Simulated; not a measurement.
## 1T-CaI2 bilayer (AB) in a perpendicular field

What dipole does a perpendicular field induce in the 1T-CaI2 bilayer (AB), and does the gap follow? A positive field points along +c.

Main program and level: unnamed code; plane-wave DFT, LDA, built-in PAW.

This is a report of a sequence of runs, with most program output left out.

**1. The structure**

The cell holds 6 atoms: 4 I and 2 Ca. Its edges and angles: a = 4.550 Å, b = 4.550 Å, c = 50.447 Å, α = 90.0°, β = 90.0°, γ = 120.0°. Regions: layer 1: 1T-CaI2, 3 atoms (2 I and 1 Ca); layer 2: 1T-CaI2, 3 atoms (2 I and 1 Ca). Vacuum lies along c.

**2. Relaxation**

The starting cell is a guess, so the in-plane lattice and the atoms are relaxed first, with the slab cut off from its images along the normal.

Input file input.yaml:

```yaml
crystal:
  lattice:
    - [4.55, 0.0, 0.0]
    - [-2.275, 3.9404155872, 0.0]
    - [0.0, 0.0, 50.4471893618]
  atoms:
    - { symbol: I, position: [0.6666666667, 0.3333333333, 0.4033921465] }
    - { symbol: Ca, position: [0.0, 0.0, 0.4353423376] }
    - { symbol: I, position: [0.3333333333, 0.6666666667, 0.4672925287] }
    - { symbol: I, position: [0.0, 0.0, 0.5327074713] }
    - { symbol: Ca, position: [0.3333333333, 0.6666666667, 0.5646576624] }
    - { symbol: I, position: [0.6666666667, 0.3333333333, 0.5966078535] }
  periodic: [true, true, false]
kpoints:
  mp_grid: { grid: [12, 12, 1] }
hamiltonian:
  xc: lda
scf:
  occupations: { method: fermi_dirac, width: 0.05 }
  convergence: { dr2_threshold: 1.0e-09 }
relax:
  f_tol: 0.004
  max_steps: 90
  cell: {}
output:
  write_potential: true
  write_density: true
  volumetric_format: npy
```

The run is started by

```
dft run input.yaml --threads 4 --pin off --max-ram 6144MiB --backend cpu --events-out ev --progress --plain --runs-dir out
```

Wall time 2.1 min (4 threads of Arm Neoverse V1, shared host); peak memory 1.7 GiB.

The steps of the relaxation:

```tsv
step	energy less that of the first step (eV)	largest force component (eV/Å)	volume (Å³)
1	0.0000	0.1504	904.46
2	-0.0407	0.2645	872.06
3	-0.0880	0.0817	857.00
4	-0.1054	0.0201	837.01
5	-0.1074	0.0282	822.76
6	-0.1079	0.0020	825.87
7	-0.1079	0.0007	826.86
8*	-0.1051	0.0008	826.86
```

Relaxation steps marked * repeat the geometry before them on a plane-wave basis chosen anew for their cell, so energy and pressure can jump there.

Forces are held to the 12 operations that the run works with; a distortion that breaks them can't arise in this run.

```tsv
cell as run	before	after	change
a (Å)	4.550	4.350	-4.4 %
b (Å)	4.550	4.350	-4.4 %
```

The atoms that moved most (Å, along periodic axes as changes of fractional coordinates times the final cell, across vacuum about the mean position):

```tsv
atom	dx	dy	dz	length
I1	0.000	0.000	-0.284	0.284
I6	0.000	0.000	0.284	0.284
Ca5	0.000	0.000	0.145	0.145
Ca2	0.000	0.000	-0.145	0.145
```

The relaxed structure:

```cif
data_structure
_symmetry_space_group_name_H-M 'P 1'
_symmetry_Int_Tables_number 1
_cell_length_a 4.3504
_cell_length_b 4.3504
_cell_length_c 50.4472
_cell_angle_alpha 90.000
_cell_angle_beta 90.000
_cell_angle_gamma 120.000
_cell_volume 826.86
loop_
_atom_site_label
_atom_site_type_symbol
_atom_site_fract_x
_atom_site_fract_y
_atom_site_fract_z
_atom_site_occupancy
I1 I 0.66667 0.33333 0.39776 1
Ca2 Ca 0.00000 0.00000 0.43246 1
I3 I 0.33333 0.66667 0.46724 1
I4 I 0.00000 0.00000 0.53276 1
Ca5 Ca 0.33333 0.66667 0.56754 1
I6 I 0.66667 0.33333 0.60224 1
```

Numbers from this step:

| Property | Result |
| --- | --- |
| gap on the k-mesh | 3.395 eV |

The lattice constant a goes from 4.550 to 4.350 Å.

**3. Single point, field 0, start network**

A sawtooth potential applies the field, turning back in the middle of the vacuum. With the dipole correction the typed value is the field outside the slab. The induced dipole is small, so the SCF threshold is tight.

The cell differs from the one that the last finished run ended in (c 50.447 → 28.315 Å).

Input file input.yaml:

```yaml
crystal:
  lattice:
    - [4.3504229539, 0.0, 0.0]
    - [-2.175211477, 3.7675767953, 0.0]
    - [0.0, 0.0, 28.3152441774]
  atoms:
    - { symbol: I, position: [0.6666666667, 0.3333333333, 0.3178499872] }
    - { symbol: Ca, position: [0.0, 0.0, 0.3796723984] }
    - { symbol: I, position: [0.3333333333, 0.6666666667, 0.4416256736] }
    - { symbol: I, position: [0.0, 0.0, 0.5583743264] }
    - { symbol: Ca, position: [0.3333333333, 0.6666666667, 0.6203276016] }
    - { symbol: I, position: [0.6666666667, 0.3333333333, 0.6821500128] }
kpoints:
  mp_grid: { grid: [12, 12, 1] }
  band_path:
    path: [[0, 0, 0], [0.5, 0, 0], [0.33333333, 0.33333333, 0], [0, 0, 0]]
    npoints: 16
hamiltonian:
  xc: lda
scf:
  occupations: { method: fermi_dirac, width: 0.05 }
  convergence: { dr2_threshold: 1.0e-10 }
efield:
  axis: 3
  dipole_correction: true
  ramp_position: 0.97
  ramp_width: 0.06
  amplitude: 0
output:
  dos: { projected: true, e_range: [-6, 5] }
  bader: true
  write_potential: true
  write_density: true
  volumetric_format: npy
  elf: true
```

Wall time 44 s (4 threads); peak memory 1.3 GiB; 2.9 min of CPU time.

Numbers from this step:

```yaml
dipole_along_the_normal: 2.26e-6 e·Å
gap_along_the_path: 3.395 eV
smallest_direct_gap_along_the_path: 4.070 eV
ionisation_energy_upper_face: 6.701 eV
electron_affinity_upper_face: 3.306 eV
gap_the_smaller_of_path_and_mesh: 3.395 eV
```

Running mean over a fixed 2.5 Å (it still follows the layers) of the planar mean; the ramp of the sawtooth is left out. The electron's electrostatic potential energy less the Fermi level by z:

```tsv
z (Å)	electron's electrostatic potential energy less the Fermi level (eV)
4	4.99
5	4.99
6	4.96
7	4.28
8	1.91
9	-0.947
10	-3.44
11	-3.73
12	-2.50
13	0.408
14	2.06
15	1.25
16	-1.54
17	-3.59
18	-3.67
19	-1.95
20	1.00
21	3.59
22	4.90
23	4.99
24	4.99
25	4.99
```

The density of states has structure finer than the step of the table below, so its rows give means over 0.2 eV, whole bins alone (the curve runs from -6 to 3.32 eV). Peaks (eV: height): -3.96: 13.9, -3.77: 21.9, -2.80: 21.7, -2.75: 24.6, -2.61: 31.9, -2.50: 22.9, -2.39: 21.8.

The density of states by energy, zero at the Fermi level of the run, which the smearing sets inside the gap; means over each step:

energy (eV), density of states (states/eV a cell) and a bar:
```
     -4.6        0.0 
     -4.4        1.8 ###
     -4.2        5.6 ########
     -4.0       10.1 ###############
     -3.8       11.3 #################
     -3.6        5.5 ########
     -3.4        4.0 ######
     -3.2        7.5 ###########
     -3.0        7.7 ###########
     -2.8       16.2 ########################
     -2.6       20.2 ##############################
     -2.4       16.1 ########################
     -2.2        9.3 ##############
     -2.0        5.1 ########
     -1.8        3.0 ####
     -1.6        0.0 
     -1.4        0.0 
     -1.2        0.0 
     -1.0        0.0 
     -0.8        0.0 
     -0.6        0.0 
     -0.4        0.0 
     -0.2        0.0 
      0.0        0.0 
      0.2        0.0 
      0.4        0.0 
      0.6        0.0 
      0.8        0.0 
      1.0        0.0 
      1.2        0.0 
      1.4        0.0 
      1.6        0.0 
      1.8        1.4 ##
      2.0        3.1 #####
      2.2        3.9 ######
      2.4        5.3 ########
      2.6        5.5 ########
      2.8        5.3 ########
      3.0        6.3 #########
      3.2        6.3 #########
```

Projected DOS per atom over height of the atomic layer and energy from the Fermi level. Layers: I Ca I I Ca I from below.

Values in states/eV, 22 rows by 6 columns, each cell a mean:
```
0.05 0.11 0.05 0.05 0.11 0.05
0.03 0.04 0.03 0.03 0.04 0.03
0.02 0.02 0.02 0.02 0.02 0.02
0.01 0.01 0.01 0.01 0.01 0.01
0.00 0.00 0.00 0.00 0.00 0.00
0.00 0.00 0.00 0.00 0.00 0.00
0.00 0.00 0.00 0.00 0.00 0.00
0.00 0.00 0.00 0.00 0.00 0.00
0.00 0.00 0.00 0.00 0.00 0.00
0.00 0.00 0.00 0.00 0.00 0.00
0.00 0.00 0.00 0.00 0.00 0.00
0.05 0.00 0.06 0.06 0.00 0.05
1.06 0.01 1.40 1.40 0.01 1.06
3.26 0.04 3.69 3.69 0.04 3.26
3.83 0.05 2.86 2.86 0.05 3.83
1.76 0.05 1.22 1.22 0.05 1.76
1.83 0.19 1.62 1.62 0.19 1.83
1.37 0.44 2.20 2.20 0.44 1.37
0.12 0.06 0.24 0.24 0.06 0.12
0.00 0.00 0.00 0.00 0.00 0.00
0.00 0.00 0.00 0.00 0.00 0.00
0.00 0.00 0.00 0.00 0.00 0.00
```
Columns: height of the atomic layer (Å) from 9 to 19.3 (not evenly spaced); rows upwards: energy from the Fermi level (eV) from -5.96 to 3.31.

Electronic bands along the path, in eV, zero at the Fermi level of the run, which the smearing sets inside the gap:

```tsv
point	band 41	band 42	band 43	band 44	band 45	band 46	band 47	band 48
Γ	-1.81	-1.81	-1.71	-1.71	2.56	2.70	2.73	2.73
halfway	-2.20	-2.20	-2.06	-1.99	2.12	2.24	3.16	3.31
M	-2.54	-2.52	-2.44	-2.38	1.69	1.91	3.58	3.77
halfway	-2.75	-2.60	-2.52	-2.41	2.18	2.42	3.50	3.57
K	-2.69	-2.61	-2.50	-2.50	3.02	3.02	3.15	3.30
halfway	-2.44	-2.32	-2.16	-2.05	2.52	2.62	2.68	2.79
Γ	-1.81	-1.81	-1.71	-1.71	2.56	2.70	2.73	2.73
```

ELF in the ca plane at fractional y = 0.000, with atoms of Ca and I within 0.2 Å of it. It is the smooth field of the valence electrons, not physical close to the nuclei.

Values, 6 rows by 16 columns, each cell a mean:
```
0.00 0.00 0.00 0.00 0.00 0.01 0.06 0.08 0.62 0.73 0.09 0.05 0.40 0.60 0.45 0.61
0.00 0.00 0.00 0.00 0.01 0.10 0.42 0.53 0.19 0.18 0.48 0.39 0.15 0.66 0.70 0.33
0.00 0.00 0.00 0.00 0.02 0.28 0.69 0.74 0.40 0.30 0.74 0.68 0.12 0.15 0.21 0.04
0.00 0.00 0.00 0.00 0.02 0.24 0.65 0.73 0.34 0.25 0.72 0.64 0.10 0.29 0.38 0.08
0.00 0.00 0.00 0.00 0.00 0.06 0.29 0.38 0.25 0.30 0.33 0.27 0.21 0.70 0.68 0.44
0.00 0.00 0.00 0.00 0.00 0.00 0.03 0.05 0.70 0.78 0.08 0.03 0.44 0.54 0.41 0.62
```
Columns run along c (16.0 Å, from fractional 0.07 to 0.63 of the cell), rows up along a (4.4 Å). Atoms in or near the plane, at fractional coordinates: Ca at (0.38, 0.00), I at (0.56, 0.00).

Valence density in the ca plane at fractional y = 0.000, with atoms of Ca and I within 0.2 Å of it. It is the smooth field of the valence electrons, not physical close to the nuclei.

Values in units of 1e0 e/Å³, 6 rows by 16 columns, each cell a mean:
```
0.0 0.0 0.0 0.0 0.0 0.0 0.0 0.1 1.8 2.4 0.1 0.0 0.1 2.6 5.2 0.3
0.0 0.0 0.0 0.0 0.0 0.0 0.1 0.1 0.2 0.2 0.1 0.1 0.0 0.3 0.4 0.1
0.0 0.0 0.0 0.0 0.0 0.0 0.1 0.3 0.1 0.1 0.2 0.2 0.0 0.0 0.1 0.1
0.0 0.0 0.0 0.0 0.0 0.0 0.1 0.2 0.1 0.1 0.2 0.1 0.0 0.1 0.1 0.1
0.0 0.0 0.0 0.0 0.0 0.0 0.0 0.1 0.3 0.4 0.1 0.1 0.1 0.5 0.7 0.2
0.0 0.0 0.0 0.0 0.0 0.0 0.0 0.1 2.5 3.3 0.1 0.0 0.1 3.9 7.9 0.3
```
Columns run along c (16.0 Å, from fractional 0.07 to 0.63 of the cell), rows up along a (4.4 Å). Atoms in or near the plane, at fractional coordinates: Ca at (0.38, 0.00), I at (0.56, 0.00).

Electrostatic potential energy in the ca plane at fractional y = 0.000, with atoms of Ca and I within 0.2 Å of it. With pseudopotentials it is smooth inside the atoms' cores, unlike the true potential.

Values in eV, 6 rows by 16 columns, each cell a mean:
```
  5   5   5   5   5   5   5   1 -16 -19   0   5   3 -12 -11  -2
  5   5   5   5   5   5   4   2  -3  -4   2   4   5  -1  -5   1
  5   5   5   5   5   5   3   0   2   3   0   2   5   5   3  -1
  5   5   5   5   5   5   3   0   2   2   1   2   5   4   2   0
  5   5   5   5   5   5   4   2  -6  -8   1   4   4  -5 -10   1
  5   5   5   5   5   5   5   1 -18 -20  -1   5   3 -11  -6  -3
```
Columns run along c (16.0 Å, from fractional 0.07 to 0.63 of the cell; values clipped at the 3rd and 97th percentile), rows up along a (4.4 Å). Atoms in or near the plane, at fractional coordinates: Ca at (0.38, 0.00), I at (0.56, 0.00).

The gap is 3.40 eV, with the valence edge 6.70 eV and the conduction edge 3.31 eV under the upper vacuum level. Spin-orbit coupling, left out in this run, matters for the bands of elements this heavy.

**4. Atoms held, field 0.05 V/Å**

Changes to input.yaml since step 3:

```diff
@@ -27,6 +27,4 @@
   ramp_width: 0.06
-  amplitude: 0
+  amplitude: 0.05
 output:
-  dos: { projected: true, e_range: [-6, 5] }
-  bader: true
   write_potential: true
@@ -34,2 +32 @@
   volumetric_format: npy
-  elf: true
```

It took 37 s on 4 threads; peak memory 1.1 GiB.

The dipole is 0.0465 e·Å, and the gap 3.371 eV.

**5. Single point, field -0.05 V/Å**

Changes to input.yaml since step 4:

```diff
@@ -27,3 +27,3 @@
   ramp_width: 0.06
-  amplitude: 0.05
+  amplitude: -0.05
 output:
```

Elapsed: 37 s, on 4 threads; peak memory 1.1 GiB.

The dipole is -0.0465 e·Å, and the gap 3.371 eV.

**6. Single point, field 0.1 V/Å**

Changes to input.yaml since step 5:

```diff
@@ -25,5 +25,5 @@
   dipole_correction: true
-  ramp_position: 0.97
-  ramp_width: 0.06
-  amplitude: -0.05
+  ramp_position: 0.9679
+  ramp_width: 0.0643
+  amplitude: 0.1
 output:
```

The job ended after 38 s (4 threads; peak memory 1.1 GiB; 2.5 min of CPU time).

The dipole is 0.0929 e·Å, and the gap 3.314 eV.

**7. Single point, field 0.2 V/Å**

Changes to input.yaml since step 6:

```diff
@@ -27,3 +27,3 @@
   ramp_width: 0.0643
-  amplitude: 0.1
+  amplitude: 0.2
 output:
```

Run time: 42 s. Hardware: 4 threads; peak memory 1.1 GiB; 2.7 min of CPU time.

The dipole is 0.186 e·Å, and the gap 3.166 eV.

**8. Atoms held, field 0.3 V/Å**

Changes to input.yaml since step 7:

```diff
@@ -25,6 +25,8 @@
   dipole_correction: true
-  ramp_position: 0.9679
-  ramp_width: 0.0643
-  amplitude: 0.2
+  ramp_position: 0.9653
+  ramp_width: 0.0693
+  amplitude: 0.3
 output:
+  dos: { projected: true, e_range: [-6, 5] }
+  bader: true
   write_potential: true
@@ -32 +34,2 @@
   volumetric_format: npy
+  elf: true
```

It took 48 s on 4 threads; peak memory 1.3 GiB; 3.1 min of CPU time.

The dipole is 0.279 e·Å, and the gap 3.000 eV.

**9. Response, atoms held**

This step: plane-wave DFT, LDA, built-in PAW; response to a field along the normal, atoms held.

The dipoles give the slope, and the difference of two potentials shows where the field is screened.

This step gave:

* equivalent conductor thickness p/(ε₀AE): 10.26 Å
* distance between the outer atoms: 10.32 Å

Table of dipole of the cell by applied field:

```tsv
applied field (V/Å)	dipole of the cell (e·Å)
-0.050	-0.0465
0.000	2.3e-6
0.050	0.0465
0.100	0.0929
0.200	0.186
0.300	0.279
```

Local field over the applied field, running mean. From the potentials at -0.05 and 0.05 V/Å; running mean over 2.5 Å. The local field over applied field by z:

```tsv
z (Å)	local field over applied field
5	0.996
6	0.963
7	0.788
8	0.462
9	0.206
10	0.193
11	0.210
12	0.179
13	0.272
14	0.393
15	0.325
16	0.187
17	0.201
18	0.205
19	0.180
20	0.362
21	0.693
22	0.931
23	0.992
24	0.999
```

Electrons, planar mean, per unit field. The induced electron density by z:

```tsv
z (Å)	induced electron density (e/Å³ per V/Å)
4.5	4.3e-6
5.0	1.5e-5
5.5	5.2e-5
6.0	1.7e-4
6.5	5.0e-4
7.0	0.00131
7.5	0.00266
8.0	0.00325
8.5	0.00154
9.0	5.8e-4
9.5	-4.0e-4
10.0	-0.00141
10.5	-6.1e-4
11.0	6.0e-4
11.5	0.00140
12.0	4.2e-4
12.5	-5.8e-4
13.0	-0.00149
13.5	-0.00247
14.0	-8.3e-4
14.5	0.00170
15.0	0.00229
15.5	0.00132
16.0	-3.7e-5
16.5	-7.4e-4
17.0	-0.00129
17.5	-1.5e-4
18.0	0.00107
18.5	0.00108
19.0	2.9e-4
19.5	-0.00113
20.0	-0.00217
20.5	-0.00333
21.0	-0.00213
21.5	-9.4e-4
22.0	-3.4e-4
22.5	-1.1e-4
23.0	-3.3e-5
23.5	-9.6e-6
24.0	-2.7e-6
```

The smaller of the gaps on the path and on the k-mesh, counted as 0 under 0.03 eV; in a wide-gap layer a fall can come from a state in the tilted vacuum. The gap by applied field:

```tsv
applied field (V/Å)	gap (eV)
-0.050	3.37
0.000	3.40
0.050	3.37
0.100	3.31
0.200	3.17
0.300	3.00
```

By hand: between -0.05 and 0.05 V/Å the dipole changes by 0.09295 e·Å, a slope of 0.9295 e·Å²/V. A perfect conductor of thickness t has p = ε₀AEt, so t = 180.95 × 0.9295 / 16.391 = 10.26 Å (e/ε₀ = 180.95 V·Å, A in Å²).

The induced dipole is that of a conductor 10.26 Å thick.

**10. Field on, atoms free, field 0.1 V/Å**

This step: plane-wave DFT, LDA, built-in PAW.

Now the atoms may follow the field. A weak field makes forces of meV/Å to tens of meV/Å, so the force tolerance is set well below the usual one.

input.yaml, the sections that differ from step 8:

```yaml
kpoints:
  mp_grid: { grid: [12, 12, 1] }
efield:
  axis: 3
  dipole_correction: true
  ramp_position: 0.9679
  ramp_width: 0.0643
  amplitude: 0.1
relax:
  f_tol: 0.001
  max_steps: 60
output:
  write_potential: true
  write_density: true
  volumetric_format: npy
# crystal, hamiltonian, scf: as in step 8
```

Wall time 54 s (4 threads); peak memory 0.9 GiB.

The steps of the relaxation:

```tsv
step	energy less that of the first step (eV)	largest force component (eV/Å)
1	0.0000	0.0415
2	-0.0002	0.0084
3	-0.0002	0.0021
4	-0.0002	0.0012
5	-0.0002	0.0001
```

The run keeps the 6 symmetry operations that it works with, so distortions that break them were not tested.

Final coordinates:

```xyz
6
Lattice="4.3504 0.0000 0.0000 -2.1752 3.7676 0.0000 0.0000 0.0000 28.3152" Properties=species:S:1:pos:R:3
I     2.1752    1.2559    8.9994
Ca    0.0000    0.0000   10.7558
I     0.0000    2.5117   12.5041
I     0.0000    0.0000   15.8071
Ca    0.0000    2.5117   17.5673
I     2.1752    1.2559   19.3120
```

This step gave:

| Quantity | Value |
| --- | --- |
| gap on the k-mesh | 3.335 eV |
| dipole along the normal | 0.09785 e·Å |

The relaxation took 5 steps and lowered the energy by 2.5e-4 eV; the largest force on the free atoms ends at 9.2e-5 eV/Å.

The dipole is 0.0978 e·Å, and the gap on the mesh 3.335 eV.

**11. Field on, atoms free, field -0.1 V/Å**

The opposite sign, again from the field-free geometry; the difference of the two cancels what relaxes without a field.

Changes to input.yaml since step 10:

```diff
@@ -24,3 +24,3 @@
   ramp_width: 0.0643
-  amplitude: 0.1
+  amplitude: -0.1
 relax:
```

Wall time 54 s (4 threads); peak memory 0.91 GiB; 3.5 min of CPU time.

Relaxation path:

```tsv
step	energy less that of the first step (eV)	largest force component (eV/Å)
1	0.0000	0.0415
2	-0.0002	0.0084
3	-0.0002	0.0021
4	-0.0002	0.0012
5	-0.0002	0.0001
```

Forces are held to the 6 operations that the run works with; a distortion that breaks them can't arise in this run.

The relaxed structure:

```cif
data_structure
_symmetry_space_group_name_H-M 'P 1'
_symmetry_Int_Tables_number 1
_cell_length_a 4.3504
_cell_length_b 4.3504
_cell_length_c 28.3152
_cell_angle_alpha 90.000
_cell_angle_beta 90.000
_cell_angle_gamma 120.000
_cell_volume 464.10
loop_
_atom_site_label
_atom_site_type_symbol
_atom_site_fract_x
_atom_site_fract_y
_atom_site_fract_z
_atom_site_occupancy
I1 I 0.66667 0.33333 0.31797 1
Ca2 Ca 0.00000 0.00000 0.37958 1
I3 I 0.33333 0.66667 0.44174 1
I4 I 0.00000 0.00000 0.55840 1
Ca5 Ca 0.33333 0.66667 0.62014 1
I6 I 0.66667 0.33333 0.68217 1
```

This step gave:

```
dipole along the normal : -0.09785 e·Å
```

The relaxation took 5 steps and lowered the energy by 2.5e-4 eV; the largest force on the free atoms ends at 9.2e-5 eV/Å.

The dipole is -0.0978 e·Å, and the gap on the mesh 3.335 eV.

[end of part 1 of 2]

[Logs are printed without paths, hosts, clocks, repeated set-up lines and the standing remarks that a program may print on its own settings, such as how far it seeks lower states.]

[Hosts, paths, dates, database ids (printed as entryN), source tags and the programs' standing remarks are cut or masked in the printed files.]

[Maps of the electrostatic potential energy from the program leave out the sawtooth potential of an applied field or a dipole correction, so their vacuum need not be flat; planar profiles and work functions include it.]

[The density of states shown here was stored with 400 of the rows of the run's finer table, so its peaks can read low, often by over a quarter, or be missed, and its means over a window can be off by a tenth or more.]
